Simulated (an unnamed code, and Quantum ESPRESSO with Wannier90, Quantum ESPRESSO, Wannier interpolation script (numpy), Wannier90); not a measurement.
## 1T TaSSe monolayer in the unnamed code and in Quantum ESPRESSO with Wannier90

The same cell of 1T TaSSe monolayer goes through two programs. Which numbers are robust?

Calculated with the unnamed code, and Quantum ESPRESSO with Wannier90; PBE, plane waves, spinors with spin–orbit coupling; Wannier interpolation.

**1. The structure**

The cell holds 3 atoms: 1 Ta, 1 S and 1 Se. Cell: a = 3.876 Å, b = 3.876 Å, c = 16.250 Å, α = 90.0°, β = 90.0°, γ = 120.0°. own sheet built from covalent radii, 13 A of vacuum; start for a relaxation. Vacuum lies along c.

 

**2. Coarse relaxation**

The built sheet is only a guess, so atoms and in-plane cell are relaxed first, cheaply: no spin–orbit coupling and a coarse mesh. The height of the cell is held.

File input.yaml:

```yaml
crystal:
  lattice:
    - [3.8759, 0.0, 0.0]
    - [-1.93795, 3.356628, 0.0]
    - [0.0, 0.0, 16.25]
  atoms:
    - { symbol: Ta, position: [0.0, 0.0, 0.50513127] }
    - { symbol: S, position: [0.33333333, 0.66666667, 0.59755154] }
    - { symbol: Se, position: [0.66666667, 0.33333333, 0.39731718] }
kpoints:
  mp_grid: { grid: [5, 5, 1] }
scf:
  occupations: { method: fermi_dirac, width: 0.05 }
  max_iter: 100
  lower_state_search: "off"
hamiltonian:
  xc: pbe
  pseudopotentials: { kind: paw, paw: { folder: soft_1 } }
relax:
  adjacent_minimum: "off"
  f_tol: 0.05
  max_steps: 40
  cell: { fix: [c, alpha, beta] }
```

On the command line:

```console
> dft run input.yaml --threads 4 --pin off --max-ram 10240MiB --backend cpu --events-out ev --progress --plain --runs-dir out
```

Numbers of over 12 decimals in the logs are rounded to 6 here.

Log:

```text
Engine: dft, aarch64-unknown-linux-gnu
Pseudopotentials: kind: paw
Pseudopotential: Ta, paw, valence charge 13, recommended cutoff 420 eV (normal), soft_1/Ta.paw
Pseudopotential: S, paw, valence charge 6, recommended cutoff 420 eV (normal), soft_1/S.paw
Pseudopotential: Se, paw, valence charge 16, recommended cutoff 420 eV (normal), soft_1/Se.paw
Functional definition: PBE
[...]
F+E_penalty+E_count = -16307.14317813 eV   max|allowed force component| = 1.738e-3 eV/Å   (the final SCF, on the basis selected at the relaxed cell)
  cell:  # Å, volume = 168.5862 Å³
    - [3.461139, 0, 0]
    - [-1.730569, 2.997434, 0]
    - [0, 0, 16.25]
  atoms:
    - { symbol: Ta, position: [0, 0, 0.503922] }
    - { symbol: S, position: [0.333333, 0.666667, 0.594936] }
    - { symbol: Se, position: [0.666667, 0.333333, 0.401143] }
[key lines of the parts left out:]
SCF converged after 7 iterations
Free energy (F): -16307.143178 eV
Fermi energy:    1.030156 eV
P = ⅓ Tr σ = 0.0002 GPa (0.002 kbar)
```

Run time: 5.1 s. Hardware: 4 threads of Arm Neoverse V2, shared host; peak memory 0.46 GiB; 16 s of CPU time.

Step by step:

```
step  energy less that of the first step (eV)  largest force component (eV/Å)  pressure (GPa)  volume (Å³)
   1                                   0.0000                          2.2442           -6.52       211.41
   2                                  -0.8335                          0.0768           -2.88       200.88
   3                                  -1.2088                          0.5796           -0.57       181.35
   4                                  -1.2982                          0.1967            0.24       163.94
   5                                  -1.3144                          0.0127           -0.05       169.13
   6                                  -1.3146                          0.0011            0.00       168.59
  7*                                  -1.3134                          0.0017            0.00       168.59
```

Relaxation steps marked * repeat the geometry before them on a plane-wave basis chosen anew for their cell, so energy and pressure can jump there.

Forces are held to the 6 operations that the run works with; a distortion that breaks them can't arise in this run.

```csv
cell as run,before,after,change
a (Å),3.876,3.461,-10.7 %
b (Å),3.876,3.461,-10.7 %
```

The atoms that moved most (Å, along periodic axes as changes of fractional coordinates times the final cell, across vacuum about the mean position):

```csv
atom,dx,dy,dz,length
Se3,0.000,0.000,0.062,0.062
S2,0.000,0.000,-0.043,0.043
Ta1,0.000,0.000,-0.020,0.020
```

The relaxed structure:

```
Ta S Se
1.0
     3.46114    0.00000    0.00000
    -1.73057    2.99743    0.00000
     0.00000    0.00000   16.25000
Ta S Se
1 1 1
Cartesian
  0.0000 0.0000 8.1887
  0.0000 1.9983 9.6677
  1.7306 0.9991 6.5186
```

**3. Relaxation**

A finer mesh and a tighter force limit finish the relaxation; a new start also renews the basis for the changed cell.

input.yaml, the sections that differ from step 2:

```yaml
crystal:
  lattice:
    - [3.4611388277, 0.0, 0.0]
    - [-1.7305694138, 2.9974341508, 0.0]
    - [0.0, 0.0, 16.25]
  atoms:
    - { symbol: Ta, position: [0.0, 0.0, 0.5039215194] }
    - { symbol: S, position: [0.3333333333, 0.6666666667, 0.5949356619] }
    - { symbol: Se, position: [0.6666666667, 0.3333333333, 0.4011428088] }
kpoints:
  mp_grid: { grid: [8, 8, 1] }
relax:
  adjacent_minimum: "off"
  f_tol: 0.01
  max_steps: 60
  cell: { fix: [c, alpha, beta] }
# scf, hamiltonian: as in step 2
```

Log:

```text
[...]
Crystal: 3 atoms, lattice volume = 168.586 Å³
Basis set: ecut = 420 eV, 3265 PW (Γ), exchange–correlation on 48×48×240 points (8 copies of the dense FFT grid, shifted against one another)
Bands: 22, of which v1, the nominal top of the filled ones, is band 18 counted from 1 (17 counted from 0)
Symmetry: 6 space group operations
[...]
k-points: 10 of 64 (time reversal used)
[...]
P = ⅓ Tr σ = -0.0127 GPa (-0.127 kbar)
--- Relaxed structure (4 steps of the walk, 3 accepted, 1 SCFs on fresh bases) ---
[...]
cell:  # Å, volume = 166.7735 Å³
    - [3.442480, -2.871192471517752e-11, 0]
    - [-1.721240, 2.981275, 0]
    - [0, 0, 16.25]
  atoms:
    - { symbol: Ta, position: [-2.607333783309355e-19, 0, 0.504397] }
    - { symbol: S, position: [0.333333, 0.666667, 0.595704] }
    - { symbol: Se, position: [0.666667, 0.333333, 0.399899] }
[key lines of the parts left out:]
SCF converged after 5 iterations
Free energy (F): -16307.109712 eV
Fermi energy:    1.000069 eV
```

The job ended after 4.1 s (4 threads; peak memory 0.43 GiB; 14 s of CPU time).

Step by step:

| step | energy less that of the first step (eV) | largest force component (eV/Å) | pressure (GPa) | volume (Å³) |
| --- | --- | --- | --- | --- |
| 1 | 0.0000 | 0.2494 | -0.01 | 168.59 |
| 2 | 0.0031 | 0.3871 | -0.34 | 165.38 |
| 3 | -0.0045 | 0.0393 | 0.04 | 166.75 |
| 4 | -0.0046 | 0.0046 | -0.01 | 166.77 |
| 5* | -0.0045 | 0.0046 | -0.01 | 166.77 |

Relaxation steps marked * repeat the geometry before them on a plane-wave basis chosen anew for their cell, so energy and pressure can jump there. Relaxation step 2 was tried and not accepted.

The run keeps the 6 symmetry operations that it works with, so distortions that break them were not tested.

```csv
cell as run,before,after,change
a (Å),3.461,3.442,-0.5 %
b (Å),3.461,3.442,-0.5 %
```

The atoms that moved most (Å, along periodic axes as changes of fractional coordinates times the final cell, across vacuum about the mean position):

```csv
atom,dx,dy,dz,length
Se3,0.000,0.000,-0.020,0.020
S2,0.000,0.000,0.012,0.012
Ta1,0.000,0.000,0.008,0.008
```

Final coordinates:

```
Ta S Se
1.0
     3.44248    0.00000    0.00000
    -1.72124    2.98128    0.00000
     0.00000    0.00000   16.25000
Ta S Se
1 1 1
Direct
  0.00000 0.00000 0.50440
  0.33333 0.66667 0.59570
  0.66667 0.33333 0.39990
```

**4. SCF on spinors, the unnamed code**

Without spin–orbit coupling the spin Hall conductivity of a non-magnetic crystal vanishes, so the run uses two-component states. It also sets the energy scale for the windows of the Wannier step. A path through the zone is solved too, as a test for the model.

File input.yaml:

```yaml
crystal:
  lattice:
    - [3.4424803009, 0.0, 0.0]
    - [-1.7212401504, 2.9812753926, 0.0]
    - [0.0, 0.0, 16.25]
  atoms:
    - { symbol: Ta, position: [0.0, 0.0, 0.5043971997] }
    - { symbol: S, position: [0.3333333333, 0.6666666667, 0.5957039309] }
    - { symbol: Se, position: [0.6666666667, 0.3333333333, 0.3998988595] }
kpoints:
  mp_grid: { grid: [7, 7, 1] }
  band_path:
    path:
      - [0.0, 0.0, 0.0]
      - [0.5, 0.0, 0.0]
      - [0.3333333333, 0.3333333333, 0.0]
      - [0.0, 0.0, 0.0]
    npoints: 15
scf:
  occupations: { method: fermi_dirac, width: 0.05 }
  n_extra_bands: 13
  max_iter: 120
  lower_state_search: "off"
hamiltonian:
  xc: pbe
  pseudopotentials: { kind: paw_fr, paw: { folder: soft_1 } }
magnetization:
  noncollinear: true
  spin_orbit: true
output:
  write_bands: true
  eigenvalues: true
checkpoint:
  write: ck
```

Log:

```text
[...]
non-collinear run that drives no moment, with spin-orbit: no starting moment large enough to seed its density (crystal.atoms[].spin), no starting occupations that ask for one, no magnetisation constraint and no magnetic field, so the semilocal B_xc is pinned to zero
Crystal: 3 atoms, lattice volume = 166.773 Å³
Basis set: ecut = 420 eV, 3247 PW (Γ)
[...]
k-point 0: bands = [... 31 lower, 0.5509, 0.8026, 0.8026, 1.0644, 1.0644, 1.2005, 1.2005, 1.5290, ... 9 higher]
  k-point 1: bands = [... 31 lower, -0.8471, -0.1828, -0.1318, 1.0418, 1.0439, 1.9726, 1.9984, 2.1806, ... 9 higher]
  k-point 2: bands = [... 31 lower, -1.1908, -0.6620, -0.6168, 0.4002, 0.4252, 2.5791, 2.6454, 2.8540, ... 9 higher]
  k-point 7: bands = [... 31 lower, -2.4725, -2.0284, -1.9917, 1.9255, 2.0355, 2.2009, 2.3112, 3.2376, ... 9 higher]
[key lines of the parts left out:]
SCF converged after 10 iterations
Magnetization: |M| = 0.0000 μB,  M = (+0.0000, +0.0000, +0.0000) μB
Free energy (F): -16329.828753 eV
Fermi energy:    1.057234 eV
```

Wall time 16 s (4 threads); peak memory 0.93 GiB.

Read from the output:

```
Fermi energy : 1.057 eV
```

The run, held to time reversal, converged; its Fermi energy lies at 1.06 eV on this program's zero.

**5. Topological invariants**

The run restarts from the converged density, follows the filled states over planes of the zone, and reads parities where the symmetry of the state allows it.

input.yaml, the sections that differ from step 4:

```yaml
kpoints:
  mp_grid: { grid: [7, 7, 1] }
checkpoint:
  read: ck
output:
  topological_invariants: true
# crystal, scf, hamiltonian, magnetization: as in step 4
```

Log:

```text
[...]
Crystal: 3 atoms, lattice volume = 166.773 Å³
Basis set: ecut = 420 eV, 3247 PW (Γ)
Bands: 48, of which v1, the nominal top of the filled ones, is band 35 counted from 1 (34 counted from 0)
Symmetry: 6 space group operations + 6 with time reversal
[...]
k-points: 8 of 49 (time reversal used)
[...]
smallest direct gap kept (no minimum is searched for): 0 eV, known to 3.9e-4 eV, at k = (0.0000, 0.0000, 0.0000) in reciprocal vectors
  plane       ν
  k3 = 0      –   in a cell that reaches it, or an image of one, bands 35 and 36 touch: smallest gap kept 0 eV, known to 3.9e-4 eV, at k = (0.0000, 0.0000, 0.0000) in reciprocal vectors
[key lines of the parts left out:]
Converged-ψ floor refinement (derivative, response, wavefunction or occupation consumer): ⟨swp⟩=7.4  Hψ=2973  notcnv=0
SCF converged after 3 iterations
Magnetization: |M| = 0.0000 μB,  M = (+0.0000, +0.0000, +0.0000) μB
Free energy (F): -16329.828753 eV
Fermi energy:    1.057342 eV
```

It took 42 s on 4 threads; peak memory 3.7 GiB.

Planes of the zone:

| normal | place | result |
| --- | --- | --- |
| b3 | centre | bands touch or are unresolved |

With an odd number of electrons, Kramers partners tie the last filled band to the next, so the system conducts and no index is defined.

**6. Overlaps and projections**

The dense sums are done on a tight-binding model made from this coarse mesh. The frozen window covers the Fermi energy, where the model has to be best; the outer window reaches high to give the trial orbitals states to project on.

Trial orbitals: Ta 6s, Ta 5d, S 3s, S 3p, Se 4s and Se 4p (28 spinor functions). The windows are counted from the Fermi energy of the run before: outer to 11.3 eV above it, frozen to 3.0 eV.

Changes to input.yaml since step 5:

```diff
@@ -25,2 +25,12 @@
 output:
-  topological_invariants: true
+  wannier:
+    kmesh: [5, 5, 1]
+    projections:
+      - { species: Ta, l: s, shell: 6 }
+      - { species: Ta, l: d, shell: 5 }
+      - { species: S, l: s, shell: 3 }
+      - { species: S, l: p, shell: 3 }
+      - { species: Se, l: s, shell: 4 }
+      - { species: Se, l: p, shell: 4 }
+    seedname: w
+    disentanglement: { window: [-13.73, 12.36], frozen_window: [-13.73, 4.06] }
```

Log:

```text
[...]
Crystal: 3 atoms, lattice volume = 166.773 Å³
Basis set: ecut = 420 eV, 3247 PW (Γ)
Bands: 48, of which v1, the nominal top of the filled ones, is band 35 counted from 1 (34 counted from 0)
Symmetry: 6 space group operations + 6 with time reversal
[...]
k-points: 8 of 49 (time reversal used)
Projection manifold: j_resolved (fully-relativistic pseudo-atomic orbitals)
[...]
k-point 0: bands = [... 31 lower, 0.5510, 0.8028, 0.8028, 1.0645, 1.0645, 1.2006, 1.2006, 1.5292, ... 9 higher]
  k-point 1: bands = [... 31 lower, -0.8470, -0.1827, -0.1317, 1.0419, 1.0440, 1.9727, 1.9985, 2.1807, ... 9 higher]
  k-point 2: bands = [... 31 lower, -1.1907, -0.6619, -0.6167, 0.4003, 0.4253, 2.5792, 2.6455, 2.8541, ... 9 higher]
  k-point 7: bands = [... 31 lower, -2.4724, -2.0283, -1.9916, 1.9256, 2.0356, 2.2010, 2.3113, 3.2377, ... 9 higher]
[key lines of the parts left out:]
SCF converged after 3 iterations
Magnetization: |M| = 0.0000 μB,  M = (+0.0000, +0.0000, +0.0000) μB
Free energy (F): -16329.828753 eV
Fermi energy:    1.057342 eV
```

Run time: 14 s. Hardware: 4 threads; peak memory 0.9 GiB.

The run warns that some states missed the solver's threshold; the test on the path below shows whether that reached the model.

The run wrote the overlaps, projections and energies for the next step.

**7. Interpolation on dense meshes**

The spin Berry curvature peaks sharply where spin–orbit coupling splits states near the Fermi energy, so the sum is repeated on finer meshes, and a temperature smooths the occupation step.

A script picks the subspace from the projections, lowers the spread by a short descent, and takes spin and orbital operators from the orthonormalised projections. Pairs of states closer than 0.02 eV are damped in the spin and orbital sums (the key broadening serves the optics alone). Meshes are rounded to multiples of the Wannier mesh, and the results are averaged over the point group, which imposes its zeros and equalities. The tops of the windows are set anew from the energies on the Wannier mesh. The cell holds 16.2 Å along the normal, vacuum included. Logs give S/cm of that cell; tables and results give the sheet's conductance, and components with a current or field along the normal have no meaning.

File berry.in:

```
seed = w
model = projections
fermi_energy = 1.05723
temperature = 100
threads = 4
electrons = 17
meshes = 55 55 1  115 115 1  175 175 1
reduce_mesh = true
outer_window = -13.73 12.03
frozen_window = -13.73 4.06
subspace_iterations = 15
spread_steps = 150
start = atomic
broadening = 0.1
plane = -0.5 -0.5 -0.0  1 0 0  0 1 0
plane_points = 61
node_window = 0.2
node_mesh = 14
bands_file = bands.tsv
path = 0 0 0  0.5 -0 0  0.33333333 0.33333333 -0  0 0 0
check_window = 1.5
```

On the command line:

```console
> python berry.py berry.in
```

Log:

```text
Wannier interpolation of Berry-phase quantities

 bands 68, functions 28, k-points 25 (5 5 1), neighbours 8
 states in the outer window: 44 to 49; frozen: 22 to 22
 subspace: Omega_I = 39.7604 A^2 after 15 iterations; least singular value of the projections 3.55e-01; spread descent 150 steps; share on the trial orbitals 0.9858
 total spread 46.5406 A^2
   n      centre (A)                     spread (A^2)
   1    0.0002    0.0040    7.9474     3.0155
   2    0.0001    0.0040    7.9476     3.0196
   3    0.0000   -0.0958    8.1960     2.2197
   4   -0.0001   -0.0958    8.1960     2.2197
   5   -0.0001   -0.0056    8.1333     1.6898
   6   -0.0003   -0.0055    8.1332     1.6896
[...]
sums are averaged over 12 operations of the point group (6 with time reversal)
 Fermi level of the model for 17 electrons at 100 K: 1.0504 eV (-7 meV from the typed one)

 bands on the path within 1.5 eV of the Fermi level: miss against the run's own, r.m.s. 22.8 meV, largest 92 meV (406 levels)
 model ready after 3 s

 anomalous Hall conductivity at the Fermi level (S/cm)
   mesh            T = 0: yz          zx          xy    |  T: yz          zx          xy       seconds   points summed
   55   55    1          0.0         0.0         0.0  |         0.0         0.0         0.0       1.1      3025
  115  115    1          0.0         0.0         0.0  |         0.0         0.0         0.0       0.5      1400
  175  175    1          0.0         0.0         0.0  |         0.0         0.0         0.0       1.0      3000
 mesh 55 55 1: spin Hall z:xy x:yz y:zx     -11.3      -4.3     -15.1; orbital     -11.0      96.1     -46.5; Nernst   0.000   0.000   0.000
 mesh 115 115 1: spin Hall z:xy x:yz y:zx     -35.0      -4.8     -15.3; orbital      -9.1      95.8     -45.9; Nernst   0.000   0.000   0.000
 mesh 175 175 1: spin Hall z:xy x:yz y:zx     -35.4      -4.5     -15.3; orbital      -8.0      95.8     -45.4; Nernst   0.000   0.000   0.000
 largest part removed by the averaging on the shifted mesh 55 55 1 (noise of model and mesh): ahc 3, shc 40, ohc 12

 at the Fermi level, T = 100 K: states below 17.000, density of states 1.574 /eV a cell
[...]
plasma energies xx yy zz (eV):    3.187    3.187    0.000
[...]
spin Hall conductivity ((hbar/e) S/cm); rows current, columns field
   x       186.9        0.0        0.0
             0.0     -186.9       -4.5
             0.0       15.3        0.0
   y         0.0     -186.9        4.5
          -186.9        0.0        0.0
           -15.3        0.0        0.0
   z         0.0      -35.4        0.0
            35.4        0.0        0.0
             0.0        0.0        0.0
 orbital (atom-centred) Hall conductivity ((hbar/e) S/cm); rows current, columns field
   x      -181.2        0.0        0.0
             0.0      181.2       95.8
             0.0       45.4        0.0
   y         0.0      181.2      -95.8
           181.2        0.0        0.0
           -45.4        0.0        0.0
   z         0.0       -8.0        0.0
             8.0        0.0        0.0
             0.0        0.0        0.0
 Berry curvature dipole D_ab:   0.0000   0.0050   0.0000  -0.0050   0.0000   0.0000   0.0000   0.0000   0.0000

[...]
curvature map on 61 x 61 points: largest |Omega| x y z (A^2)        1.9        1.9       23.0

 touching points of neighbouring bands within 0.2 eV: 2 found (0 s; the search isn't exhaustive)
    k (fractional)              lower band  E-EF (eV)  Chern number
   0.0012   0.1624   0.0000       17      -0.077 line or unresolved
   0.0000   0.0000   0.0000       19       0.150 line or unresolved

 done after 8 s
```

Elapsed: 8.2 s, on 4 threads; peak memory 0.15 GiB.

The model follows the run's bands within 1.5 eV of the Fermi energy to 23 meV r.m.s. and 92 meV at worst, inside the 50 and 400 meV that were set as limits.

On the meshes from coarse to fine the spin Hall component z:xy at 100 K reads -0.047, -0.147 and -0.148 (hbar/e) e²/h. The last step changes it by about 1 %.

T = 100 K, mesh [175, 175, 1]. Table of spin Hall conductivity, z:xy by shift of the Fermi energy, zero at the neutral filling:

shift of the Fermi energy (eV), spin Hall conductivity, z:xy ((hbar/e) e²/h) and a bar from the least value:
```
    -1.50       0.40 ########################
    -1.40       0.43 #########################
    -1.30       0.44 #########################
    -1.20       0.45 #########################
    -1.10       0.44 #########################
    -1.00       0.49 #########################
    -0.90       0.74 #############################
    -0.80       0.80 ##############################
    -0.65       0.75 #############################
    -0.55       0.68 ############################
    -0.45       0.53 ##########################
    -0.35       0.31 #######################
    -0.25       0.32 #######################
    -0.15       0.18 #####################
    -0.05      -0.02 ##################
     0.00      -0.15 ################
     0.05      -0.41 ############
     0.15      -0.36 ############
     0.25      -0.10 ################
     0.35      -0.02 ##################
     0.45      -0.03 ##################
     0.55      -0.15 ################
     0.65      -0.30 #############
     0.80      -0.72 #######
     0.90      -0.98 ###
     1.00      -0.98 ###
     1.10      -1.16 
     1.20      -1.18 
     1.30      -0.80 ######
     1.40      -0.38 ############
     1.50      -0.97 ###
```

[end of part 1 of 2]

[Logs and program files are shortened in this print: banners, set-up blocks, solver, clock and traceback lines can be left out without a mark of their own.]

[Logs are printed without paths, hosts, clocks, repeated set-up lines and the standing remarks that a program may print on its own settings, such as how far it seeks lower states.]

[Hosts, paths, dates, database ids (printed as entryN), source tags and the programs' standing remarks are cut or masked in the printed files.]

[Where a cell is said to come from a database of computed structures, the database is the Materials Project.]

[Lattice constants of own cells that a recipe calls measured were typed without a cited source.]

[This study's Quantum ESPRESSO runs used version 7.5.]
